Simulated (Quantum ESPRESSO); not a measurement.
# Simulated XPS, UPS and emission spectra of Na3AsBr6, part 3 of 11

Wanted: projected DOS of Na3AsBr6, weighted into photoemission and X-ray emission spectra, at several levels of theory.

Quantum ESPRESSO 7.5; DFT, PBE, plane waves, ultrasoft GBRV pseudopotentials, scalar-relativistic (the session's first sound run).

So far. Step 2 (The base run: self-consistent run): At this level the gap is 2.48 eV on the k-mesh of the self-consistent run, which can miss the band edges.

## (4) Projected DOS and spectra

projwfc.x splits the states by atom and shell, which the spectra need, since each shell has its own cross section.

File projwfc.in:

```
&projwfc
  prefix = 'pes'
  outdir = './tmp'
  filpdos = 'pes'
  ngauss = 0
  degauss = 0.00735
  DeltaE = 0.05
  Emin = -27.33
  Emax = 14.67
/
```

Started as:

```sh
$ OMP_NUM_THREADS=1 mpirun -n 4 projwfc.x -nk 4 -in projwfc.in > projwfc.out
```

The program printed:

```text
[banner, memory and clock lines left out]
Program PROJWFC v.7.5 starts

          URL

     ./tmp/pes.save/

     IMPORTANT: XC functional enforced from input :
     Exchange-correlation= PBE
                           (   1   4   3   4   0   0   0)
     Any further DFT definition will be discarded
     Please, verify this is what you really want

     G-vector sticks info

     Gaussian broadening (read from input): ngauss,degauss=   0    0.007350

     Calling projwave ....

  Problem Sizes
  natomwfc =           43
  nbnd     =           61
  nkstot   =           16
  npwx     =         9684
  nkb      =          165

     Atomic states used for projection
     (read from pseudopotential files):

     state #   1: atom   1 (Br ), wfc  1 (l=0 m= 1)
     state #   2: atom   1 (Br ), wfc  2 (l=1 m= 1)
     state #   3: atom   1 (Br ), wfc  2 (l=1 m= 2)
     state #   4: atom   1 (Br ), wfc  2 (l=1 m= 3)
     state #   5: atom   2 (Br ), wfc  1 (l=0 m= 1)
     state #   6: atom   2 (Br ), wfc  2 (l=1 m= 1)
     state #   7: atom   2 (Br ), wfc  2 (l=1 m= 2)
     state #   8: atom   2 (Br ), wfc  2 (l=1 m= 3)
     state #   9: atom   3 (Br ), wfc  1 (l=0 m= 1)
     state #  10: atom   3 (Br ), wfc  2 (l=1 m= 1)
     state #  11: atom   3 (Br ), wfc  2 (l=1 m= 2)
     state #  12: atom   3 (Br ), wfc  2 (l=1 m= 3)
     state #  13: atom   4 (Br ), wfc  1 (l=0 m= 1)
     state #  14: atom   4 (Br ), wfc  2 (l=1 m= 1)
     state #  15: atom   4 (Br ), wfc  2 (l=1 m= 2)
     state #  16: atom   4 (Br ), wfc  2 (l=1 m= 3)
     state #  17: atom   5 (Br ), wfc  1 (l=0 m= 1)
     state #  18: atom   5 (Br ), wfc  2 (l=1 m= 1)
     state #  19: atom   5 (Br ), wfc  2 (l=1 m= 2)
     state #  20: atom   5 (Br ), wfc  2 (l=1 m= 3)
     state #  21: atom   6 (Br ), wfc  1 (l=0 m= 1)
     state #  22: atom   6 (Br ), wfc  2 (l=1 m= 1)
     state #  23: atom   6 (Br ), wfc  2 (l=1 m= 2)
     state #  24: atom   6 (Br ), wfc  2 (l=1 m= 3)
     state #  25: atom   7 (As ), wfc  1 (l=0 m= 1)
     state #  26: atom   7 (As ), wfc  2 (l=1 m= 1)
     state #  27: atom   7 (As ), wfc  2 (l=1 m= 2)
     state #  28: atom   7 (As ), wfc  2 (l=1 m= 3)
     state #  29: atom   8 (Na ), wfc  1 (l=0 m= 1)
     state #  30: atom   8 (Na ), wfc  2 (l=1 m= 1)
     state #  31: atom   8 (Na ), wfc  2 (l=1 m= 2)
     state #  32: atom   8 (Na ), wfc  2 (l=1 m= 3)
     state #  33: atom   8 (Na ), wfc  3 (l=0 m= 1)
     state #  34: atom   9 (Na ), wfc  1 (l=0 m= 1)
     state #  35: atom   9 (Na ), wfc  2 (l=1 m= 1)
     state #  36: atom   9 (Na ), wfc  2 (l=1 m= 2)
     state #  37: atom   9 (Na ), wfc  2 (l=1 m= 3)
     state #  38: atom   9 (Na ), wfc  3 (l=0 m= 1)
     state #  39: atom  10 (Na ), wfc  1 (l=0 m= 1)
     state #  40: atom  10 (Na ), wfc  2 (l=1 m= 1)
     state #  41: atom  10 (Na ), wfc  2 (l=1 m= 2)
     state #  42: atom  10 (Na ), wfc  2 (l=1 m= 3)
     state #  43: atom  10 (Na ), wfc  3 (l=0 m= 1)

 k =   0.0000000000  0.0000000000  0.0000000000
==== e(   1) =   -50.77722 eV ====
     psi = 0.499*[#  34]+0.499*[#  39]+0.002*[#  33]
    |psi|^2 = 1.000
==== e(   2) =   -50.77722 eV ====
     psi = 0.500*[#  34]+0.500*[#  39]
    |psi|^2 = 1.000
==== e(   3) =   -49.28644 eV ====
     psi = 0.995*[#  29]
    |psi|^2 = 1.000
==== e(   4) =   -22.67502 eV ====
     psi = 0.167*[#  35]+0.167*[#  36]+0.167*[#  37]+0.167*[#  40]+0.167*[#  41]
          +0.167*[#  42]
    |psi|^2 = 1.000
==== e(   5) =   -22.67502 eV ====
     psi = 0.167*[#  35]+0.167*[#  36]+0.167*[#  37]+0.167*[#  40]+0.167*[#  41]
          +0.167*[#  42]
    |psi|^2 = 1.000
==== e(   6) =   -22.67502 eV ====
     psi = 0.167*[#  35]+0.167*[#  36]+0.167*[#  37]+0.167*[#  40]+0.167*[#  41]
          +0.167*[#  42]
    |psi|^2 = 1.000
==== e(   7) =   -22.67493 eV ====
     psi = 0.167*[#  35]+0.167*[#  36]+0.167*[#  37]+0.167*[#  40]+0.167*[#  41]
          +0.167*[#  42]
    |psi|^2 = 1.000
==== e(   8) =   -22.67493 eV ====
     psi = 0.167*[#  35]+0.167*[#  36]+0.167*[#  37]+0.167*[#  40]+0.167*[#  41]
          +0.167*[#  42]
    |psi|^2 = 1.000
==== e(   9) =   -22.67493 eV ====
     psi = 0.167*[#  35]+0.167*[#  36]+0.167*[#  37]+0.167*[#  40]+0.167*[#  41]
          +0.167*[#  42]
    |psi|^2 = 1.000
==== e(  10) =   -21.21553 eV ====
     psi = 0.333*[#  30]+0.333*[#  31]+0.333*[#  32]
    |psi|^2 = 1.000
==== e(  11) =   -21.21553 eV ====
     psi = 0.333*[#  30]+0.333*[#  31]+0.333*[#  32]
    |psi|^2 = 1.000
==== e(  12) =   -21.21553 eV ====
     psi = 0.333*[#  30]+0.333*[#  31]+0.333*[#  32]
    |psi|^2 = 1.000
==== e(  13) =   -12.99504 eV ====
     psi = 0.150*[#  25]+0.116*[#   1]+0.116*[#   5]+0.116*[#   9]+0.116*[#  13]
          +0.116*[#  17]+0.116*[#  21]+0.063*[#  33]+0.034*[#  38]+0.034*[#  43]
          +0.004*[#   2]+0.004*[#   8]+0.004*[#  12]+0.004*[#  15]+0.004*[#  18]
          +0.004*[#  23]
    |psi|^2 = 1.000
==== e(  14) =   -12.17361 eV ====
     psi = 0.156*[#   1]+0.156*[#   5]+0.156*[#   9]+0.156*[#  13]+0.156*[#  17]
          +0.156*[#  21]+0.021*[#  26]+0.021*[#  27]+0.021*[#  28]
    |psi|^2 = 0.999
==== e(  15) =   -12.17361 eV ====
     psi = 0.156*[#   1]+0.156*[#   5]+0.156*[#   9]+0.156*[#  13]+0.156*[#  17]
          +0.156*[#  21]+0.021*[#  26]+0.021*[#  27]+0.021*[#  28]
    |psi|^2 = 0.999
==== e(  16) =   -12.17361 eV ====
     psi = 0.156*[#   1]+0.156*[#   5]+0.156*[#   9]+0.156*[#  13]+0.156*[#  17]
          +0.156*[#  21]+0.021*[#  26]+0.021*[#  27]+0.021*[#  28]
    |psi|^2 = 0.999
[...]
psi = 0.166*[#   1]+0.166*[#   5]+0.166*[#   9]+0.166*[#  13]+0.166*[#  17]
          +0.166*[#  21]
[...]
psi = 0.166*[#   1]+0.166*[#   5]+0.166*[#   9]+0.166*[#  13]+0.166*[#  17]
          +0.166*[#  21]
[...]
psi = 0.655*[#  25]+0.028*[#   2]+0.028*[#   8]+0.028*[#  12]+0.028*[#  15]
          +0.028*[#  18]+0.028*[#  23]+0.025*[#   1]+0.025*[#   5]+0.025*[#   9]
          +0.025*[#  13]+0.025*[#  17]+0.025*[#  21]+0.018*[#  33]+0.002*[#  38]
          +0.002*[#  43]
[...]
psi = 0.102*[#  26]+0.102*[#  27]+0.102*[#  28]+0.086*[#   2]+0.086*[#   8]
          +0.086*[#  12]+0.086*[#  15]+0.086*[#  18]+0.086*[#  23]+0.013*[#   3]
          +0.013*[#   4]+0.013*[#   6]+0.013*[#   7]+0.013*[#  10]+0.013*[#  11]
          +0.013*[#  14]+0.013*[#  16]+0.013*[#  19]+0.013*[#  20]+0.013*[#  22]
          +0.013*[#  24]+0.004*[#   1]+0.004*[#   5]+0.004*[#   9]+0.004*[#  13]
          +0.004*[#  17]+0.004*[#  21]
[...]
psi = 0.102*[#  26]+0.102*[#  27]+0.102*[#  28]+0.086*[#   2]+0.086*[#   8]
          +0.086*[#  12]+0.086*[#  15]+0.086*[#  18]+0.086*[#  23]+0.013*[#   3]
[...]
+0.005*[#  38]+0.005*[#  43]+0.001*[#  25]
[...]
+0.156*[#  21]+0.020*[#  26]+0.020*[#  27]+0.020*[#  28]
[...]
+0.156*[#  21]+0.020*[#  26]+0.020*[#  27]+0.020*[#  28]
[...]
+0.009*[#  15]+0.009*[#  18]+0.009*[#  23]
[...]
+0.009*[#  15]+0.009*[#  18]+0.009*[#  23]
[...]
+0.002*[#  13]+0.002*[#  17]+0.002*[#  21]
[...]
+0.015*[#  15]+0.015*[#  18]+0.015*[#  23]
[...]
+0.015*[#  15]+0.015*[#  18]+0.015*[#  23]
[...]
+0.010*[#  15]+0.010*[#  18]+0.010*[#  23]
[...]
+0.010*[#  15]+0.010*[#  18]+0.010*[#  23]
[...]
+0.002*[#  15]+0.002*[#  18]+0.002*[#  23]
[...]
+0.002*[#  12]+0.002*[#  15]+0.002*[#  18]+0.002*[#  23]
[...]
+0.003*[#   9]+0.003*[#  13]+0.003*[#  17]+0.003*[#  21]
[...]
k =  -0.3535533906 -0.3535533906  0.3535533906
[...]
psi = 0.500*[#  34]+0.500*[#  39]
[...]
psi = 0.500*[#  34]+0.500*[#  39]
[...]
psi = 0.996*[#  29]
[...]
psi = 0.002*[#  25]
[...]
psi = 0.003*[#  38]+0.003*[#  43]
[...]
k =   0.2357022604  0.0000000000 -0.0000000000
[...]
psi = 0.500*[#  34]+0.500*[#  39]
[...]
psi = 0.996*[#  29]
[...]
psi = 0.003*[#  38]+0.003*[#  43]
[...]
psi = 0.023*[#  38]+0.023*[#  43]
[...]
psi = 0.002*[#  33]+0.002*[#  25]+0.001*[#  38]+0.001*[#  43]
[...]
k =   0.3535533906  0.1178511302 -0.1178511302
[...]
psi = 0.499*[#  34]+0.499*[#  39]
[...]
psi = 0.500*[#  34]+0.500*[#  39]
[...]
psi = 0.996*[#  29]
[...]
psi = 0.006*[#  38]+0.006*[#  43]
[...]
psi = 0.006*[#  33]+0.002*[#  26]+0.002*[#  27]+0.002*[#  28]
[...]
psi = 0.001*[#  38]+0.001*[#  43]
[...]
psi = 0.006*[#  33]+0.002*[#  26]+0.002*[#  27]+0.002*[#  28]
[...]
psi = 0.010*[#  33]+0.001*[#  25]
[...]
k =  -0.2357022604 -0.4714045208  0.4714045208
[...]
psi = 0.500*[#  34]+0.500*[#  39]
[...]
psi = 0.500*[#  34]+0.500*[#  39]
[...]
psi = 0.997*[#  29]
[...]
psi = 0.333*[#  30]+0.333*[#  31]+0.333*[#  32]
[...]
+0.010*[#  15]+0.010*[#  18]+0.010*[#  23]
[...]
+
[... cut ...]
]+0.004*[#  23]
[...]
+0.006*[#  19]+0.006*[#  20]+0.006*[#  22]+0.006*[#  24]
[...]
psi = 0.001*[#  26]+0.001*[#  27]+0.001*[#  28]
[...]
psi = 0.001*[#  26]+0.001*[#  27]+0.001*[#  28]
[...]
psi = 0.025*[#  38]+0.025*[#  43]
[...]
psi = 0.010*[#  38]+0.010*[#  43]
[...]
+0.006*[#  13]+0.006*[#  17]+0.006*[#  21]+0.005*[#  25]
[...]
+0.001*[#  12]+0.001*[#  15]+0.001*[#  18]+0.001*[#  23]
[...]
+0.001*[#  12]+0.001*[#  15]+0.001*[#  18]+0.001*[#  23]
[...]
psi = 0.001*[#  33]
[...]
psi = 0.026*[#  33]+0.002*[#  25]
[...]
k =  -0.1178511302 -0.5892556510  0.5892556510
[...]
psi = 0.500*[#  34]+0.500*[#  39]
[...]
psi = 0.500*[#  34]+0.500*[#  39]
[...]
psi = 0.997*[#  29]
[...]
+0.167*[#  42]
[...]
psi = 0.333*[#  30]+0.333*[#  31]+0.333*[#  32]
[...]
psi = 0.333*[#  30]+0.333*[#  31]+0.333*[#  32]
[...]
psi = 0.333*[#  30]+0.333*[#  31]+0.333*[#  32]
[...]
+0.004*[#  43]
[...]
+0.006*[#  38]+0.006*[#  43]
[...]
+0.009*[#  43]
[...]
+0.156*[#  21]+0.020*[#  26]+0.020*[#  27]+0.020*[#  28]
[...]
+0.166*[#  21]
[...]
+0.024*[#  15]+0.024*[#  18]+0.024*[#  23]+0.002*[#  33]
[...]
+0.003*[#  13]+0.003*[#  17]+0.003*[#  21]
[...]
+0.005*[#  17]+0.005*[#  21]
[...]
+0.005*[#  17]+0.005*[#  21]
[...]
+0.002*[#  43]+0.001*[#  29]
[...]
+0.001*[#  13]+0.001*[#  17]+0.001*[#  21]
[...]
+0.014*[#  15]+0.014*[#  18]+0.014*[#  23]
[...]
+0.004*[#  33]
[...]
+0.050*[#  20]+0.050*[#  22]+0.050*[#  24]
[...]
+0.049*[#  20]+0.049*[#  22]+0.049*[#  24]
[...]
+0.003*[#  25]
[...]
+0.020*[#  15]+0.020*[#  18]+0.020*[#  23]
[...]
+0.003*[#  28]
[...]
+0.001*[#  27]+0.001*[#  28]
[...]
+0.002*[#  28]
[...]
+0.004*[#  15]+0.004*[#  18]+0.004*[#  23]
[...]
+0.083*[#  22]+0.083*[#  24]
[...]
psi = 0.163*[#  25]+0.132*[#   2]+0.132*[#   8]+0.132*[#  12]+0.132*[#  15]
[...]
+0.001*[#  38]+0.001*[#  43]
[...]
psi = 0.179*[#  26]+0.179*[#  27]+0.179*[#  28]+0.046*[#   2]+0.046*[#   8]
[...]
psi = 0.184*[#  26]+0.184*[#  27]+0.184*[#  28]+0.054*[#   2]+0.054*[#   8]
[...]
+0.003*[#  22]+0.003*[#  24]
[...]
psi = 0.179*[#  26]+0.179*[#  27]+0.179*[#  28]+0.055*[#   2]+0.055*[#   8]
[...]
==== e(  41) =     5.64278 eV ====
     psi = 0.353*[#  38]+0.353*[#  43]+0.038*[#  33]+0.010*[#   3]+0.010*[#   4]
[...]
+0.007*[#  21]+0.005*[#  26]+0.005*[#  27]+0.005*[#  28]+0.001*[#   2]
          +0.001*[#   8]+0.001*[#  12]+0.001*[#  15]+0.001*[#  18]+0.001*[#  23]

    |psi|^2 = 0.932
==== e(  42) =     5.85917 eV ====
     psi = 0.417*[#  38]+0.417*[#  43]+0.008*[#   3]+0.008*[#   4]+0.008*[#   6]
          +0.008*[#   7]+0.008*[#  10]+0.008*[#  11]+0.008*[#  14]+0.008*[#  16]
          +0.008*[#  19]+0.008*[#  20]+0.008*[#  22]+0.008*[#  24]
    |psi|^2 = 0.936
==== e(  43) =     6.87016 eV ====
     psi = 0.196*[#  33]+0.036*[#  38]+0.036*[#  43]+0.004*[#   2]+0.004*[#   8]
          +0.004*[#  12]+0.004*[#  15]+0.004*[#  18]+0.004*[#  23]+0.003*[#  26]
          +0.003*[#  27]+0.003*[#  28]+0.003*[#   1]+0.003*[#   5]+0.003*[#   9]
          +0.003*[#  13]+0.003*[#  17]+0.003*[#  21]+0.001*[#   3]+0.001*[#   4]
          +0.001*[#   6]+0.001*[#   7]+0.001*[#  10]+0.001*[#  11]+0.001*[#  14]
          +0.001*[#  16]+0.001*[#  19]+0.001*[#  20]+0.001*[#  22]+0.001*[#  24]

    |psi|^2 = 0.338
==== e(  44) =     7.62056 eV ====
     psi = 0.042*[#  33]+0.002*[#  38]+0.002*[#  43]+0.001*[#   2]+0.001*[#   8]
          +0.001*[#  12]+0.001*[#  15]+0.001*[#  18]+0.001*[#  23]
    |psi|^2 = 0.066
==== e(  45) =     7.88374 eV ====
     psi = 0.003*[#  26]+0.003*[#  27]+0.003*[#  28]
    |psi|^2 = 0.016
==== e(  46) =     8.14316 eV ====
     psi = 0.009*[#  38]+0.009*[#  43]+0.008*[#  33]
    |psi|^2 = 0.031
==== e(  47) =     8.33436 eV ====
     psi = 0.001*[#  33]
    |psi|^2 = 0.008
==== e(  48) =     8.70357 eV ====

    |psi|^2 = 0.007
==== e(  49) =
```

The job ended after 1.9 s (4 MPI ranks of AMD EPYC 9B45 (Zen 5), shared host).

This step gave:

```yaml
zero_of_energy: valence-band maximum
gap_from_the_dos_mesh: 2.483 eV
share_of_occupied_states_in_no_projected_shell: 0.0037 of the occupied states in the window
```

The DOS has structure finer than the step of the table below, so its rows give means over 2 eV, whole bins alone (the curve runs from -25.6 to 9.91 eV). Peaks (eV: height): total -23.8: 58.8, -22.3: 31.4, -13.3: 27.4, -0.7: 23.6; Br 4p -3.5: 10.1, -1.9: 14.2, -0.7: 23.3, 3.6: 3.63; As 4p -13.3: 1.55, -3.5: 5.42, 3.6: 5.39; Br 4s -14.0: 7.68, -13.3: 25.0; As 4s -14.0: 1.70, -9.5: 5.96, -0.1: 0.886.

* holds the states left over by the projection beside any projected weight of its own. Table of DOS by E, zero at the valence-band maximum; means over each step; 7 of 8 lines; values in states/eV/cell:

| E (eV) | total | Br 4p | As 4p | Br 4s | As 4s | Na 3s | Na 3p* |
| --- | --- | --- | --- | --- | --- | --- | --- |
| -24 | 6.00 | 3.8e-4 | 3.6e-5 | 0 | 0 | 2.9e-4 | 0 |
| -22 | 3.00 | 0.00414 | 5.4e-5 | 0.00151 | 1.1e-5 | 2.3e-4 | 0 |
| -20 | 0 | 0 | 0 | 0 | 0 | 0 | 0 |
| -18 | 0 | 0 | 0 | 0 | 0 | 0 | 0 |
| -16 | 0 | 0 | 0 | 0 | 0 | 0 | 0 |
| -14 | 5.49 | 0.0348 | 0.176 | 4.98 | 0.169 | 0.128 | 0.00151 |
| -12 | 0.507 | 3.2e-4 | 0.00146 | 0.502 | 1.5e-5 | 0.00238 | 1.3e-4 |
| -10 | 1.00 | 0.152 | 6.8e-5 | 0.193 | 0.647 | 0.00508 | 0.00351 |
| -8 | 0 | 0 | 0 | 0 | 0 | 0 | 0 |
| -6 | 0 | 0 | 0 | 0 | 0 | 0 | 0 |
| -4 | 3.00 | 1.90 | 0.976 | 0.0736 | 5.1e-4 | 0.0343 | 0.0138 |
| -2 | 7.49 | 7.14 | 0.0227 | 0.0259 | 0.0185 | 0.218 | 0.0672 |
| 0 | 7.51 | 7.27 | 0.0242 | 0.00484 | 0.153 | 0.0208 | 0.0453 |
| 2 | 0.516 | 0.127 | 0.272 | 0.0323 | 6.8e-4 | 0.0619 | 0.0217 |
| 4 | 4.47 | 1.05 | 1.36 | 0.136 | 0.00141 | 1.69 | 0.238 |
| 6 | 3.13 | 0.0462 | 0.0126 | 0.0139 | 4.8e-4 | 0.232 | 2.82 |
| 8 | 8.32 | 0.157 | 0.0638 | 0.0300 | 0.00403 | 0.503 | 7.56 |

This run's widths, added to any smearing of the DOS itself: Gaussian 0.6 eV, Lorentzian 0.05 eV plus 0.08 an eV of depth. Table of intensity by binding energy, zero at the valence-band maximum; values in % of the maximum within 13 eV:

| binding energy (eV) | 21.2 eV | 40.8 eV | 1253.6 eV | 1486.7 eV | 9251.7 eV |
| --- | --- | --- | --- | --- | --- |
| -1 | 1.14 | 1.38 | 1.29 | 1.29 | 1.22 |
| 0 | 36.8 | 37.7 | 38.7 | 38.8 | 34.5 |
| 1 | 93.2 | 93.2 | 93.1 | 93.1 | 75.3 |
| 2 | 49.7 | 50.2 | 50.0 | 50.0 | 40.7 |
| 3 | 11.2 | 12.0 | 12.6 | 12.6 | 10.9 |
| 4 | 14.7 | 15.7 | 16.6 | 16.6 | 14.3 |
| 5 | 1.23 | 1.73 | 1.72 | 1.73 | 1.94 |
| 6 | 0.486 | 1.04 | 1.04 | 1.05 | 1.58 |
| 7 | 0.302 | 0.971 | 1.08 | 1.10 | 2.00 |
| 8 | 0.290 | 1.23 | 1.71 | 1.77 | 3.58 |
| 9 | 0.877 | 3.28 | 6.35 | 6.64 | 14.2 |
| 10 | 0.734 | 3.16 | 6.21 | 6.49 | 14.0 |
| 11 | 0.177 | 2.02 | 4.26 | 4.46 | 10.2 |
| 12 | - | 3.59 | 10.7 | 11.3 | 26.8 |
| 13 | - | 10.8 | 40.3 | 42.6 | 102 |
| 14 | - | 7.57 | 24.7 | 26.1 | 62.1 |
| 15 | - | 3.57 | 7.12 | 7.45 | 17.3 |
| 16 | - | 3.05 | 3.00 | 3.07 | 6.57 |
| 17 | - | 3.58 | 1.92 | 1.89 | 3.49 |
| 18 | - | 4.82 | 1.64 | 1.54 | 2.20 |
| 19 | - | 7.25 | 1.81 | 1.61 | 1.57 |
| 20 | - | 12.5 | 2.57 | 2.18 | 1.27 |
| 21 | - | 26.8 | 4.93 | 4.07 | 1.28 |
| 22 | - | 62.9 | 11.1 | 9.04 | 1.77 |
| 23 | - | 87.0 | 15.2 | 12.4 | 2.07 |
| 24 | - | 91.0 | 15.8 | 12.9 | 2.03 |
| 25 | - | 40.4 | 7.10 | 5.79 | 1.07 |

Maxima picked by a test of local sharpness, so broad peaks and shoulders can be missing; peaks within 0.45 eV of a curve's cut are left out. Valence peaks, by row:

| photon energy (eV) | binding energy (eV) | height (% of the maximum within 13 eV) | main shell | its share (%) |
| --- | --- | --- | --- | --- |
| 21.2 | 3.562 | 27.01 | Br 4p | 83.41 |
| 21.2 | 0.7617 | 100 | Br 4p | 99.79 |
| 40.8 | 23.61 | 98.66 | Na 2p | 99.93 |
| 40.8 | 13.26 | 11.61 | Br 4s | 79.74 |
| 40.8 | 9.462 | 4.697 | As 4s | 43.11 |
| 40.8 | 3.562 | 28.52 | Br 4p | 78.41 |
| 40.8 | 0.7617 | 100 | Br 4p | 99.05 |
| 1254 | 23.61 | 17.17 | Na 2p | 98.85 |
| 1254 | 13.21 | 43.36 | Br 4s | 96.21 |
| 1254 | 9.462 | 9.544 | As 4s | 51.97 |
| 1254 | 3.562 | 30.47 | Br 4p | 73.24 |
| 1254 | 0.7617 | 100 | Br 4p | 98.86 |
| 1487 | 23.61 | 13.95 | Na 2p | 98.52 |
| 1487 | 13.21 | 45.81 | Br 4s | 96.46 |
| 1487 | 9.462 | 9.981 | As 4s | 52.43 |
| 1487 | 3.562 | 30.45 | Br 4p | 73.27 |
| 1487 | 0.7617 | 100 | Br 4p | 98.83 |
| 9252 | 13.21 | 110 | Br 4s | 98.21 |
| 9252 | 9.462 | 21.41 | As 4s | 56.78 |
| 9252 | 3.562 | 26.09 | Br 4p | 68.19 |
| 9252 | 0.7617 | 80.97 | Br 4p | 97.33 |

The intensity has structure finer than the step of the table below, so its rows give means over 2 eV, whole bins alone (the curve runs from -25.6 to 1.41 eV). Peaks (eV: height): Br K-beta valence -1.0: 100.0; Br L3-N1 -13.3: 99.8; As K-beta valence -3.6: 99.9; As L3-N1 -9.5: 99.8, -0.2: 38.7.

Shapes are the site's partial DOS without matrix elements, which overweights lines from ligand s bands. Intensity against emission energy less the core level's binding energy, zero at the valence-band maximum; means over each step; values in % of the unpolarised maximum:

| emission energy less the core level's binding energy (eV) | Br K-beta valence | Br L3-N1 | As K-beta valence | As L3-N1 |
| --- | --- | --- | --- | --- |
| -24 | 0.466 | 1.11 | 0.680 | 0.599 |
| -22 | 0.567 | 1.68 | 0.918 | 0.854 |
| -20 | 0.691 | 2.80 | 1.33 | 1.33 |
| -18 | 0.879 | 5.68 | 2.23 | 2.49 |
| -16 | 1.19 | 16.9 | 4.81 | 7.12 |
| -14 | 1.70 | 71.3 | 12.4 | 20.9 |
| -12 | 2.41 | 51.4 | 11.0 | 17.1 |
| -10 | 3.92 | 14.3 | 6.55 | 68.3 |
| -8 | 5.96 | 6.00 | 8.80 | 33.4 |
| -6 | 12.1 | 2.84 | 23.6 | 7.00 |
| -4 | 33.7 | 2.99 | 80.5 | 3.72 |
| -2 | 79.0 | 2.09 | 46.2 | 7.67 |
| 0 | 72.5 | 1.09 | 14.4 | 24.2 |

Window up to 9.9 eV. Shell moments, by row:

| element | shell | occupied states an atom | centre of occupied part (eV) | rms width of occupied part (eV) | centre up to the window's top (eV) | rms width up to the window's top (eV) |
| --- | --- | --- | --- | --- | --- | --- |
| Na | 2p | 5.994 | -23.27 | 0.6916 | -23.27 | 0.6916 |
| Na | 3p* | 0.08759 | -1.791 | 2.037 | 8.054 | 1.567 |
| Br | 4p | 5.499 | -1.459 | 1.415 | -1.003 | 2.123 |
| Br | 4s | 1.927 | -12.98 | 1.571 | -12.37 | 3.585 |
| Na | 3s | 0.2726 | -5.73 | 5.47 | 3.765 | 4.617 |
| As | 4p | 2.403 | -4.911 | 3.524 | 0.1389 | 4.863 |
| As | 4s | 1.978 | -8.646 | 4.177 | -8.532 | 4.372 |

(Continued in part 4 of 11.)

[Logs are printed without paths, hosts, clocks, repeated set-up lines and the standing remarks that a program may print on its own settings, such as how far it seeks lower states.]

[Hosts, paths, dates, database ids (printed as entryN), source tags and the programs' standing remarks are cut or masked in the printed files.]

[Maps of the electrostatic potential energy from the unnamed code leave out the sawtooth potential of an applied field or a dipole correction, so their vacuum need not be flat; work functions include it.]

[Peak lists hold at most the 14 tallest peaks of each spectrum; further lines can be left out.]
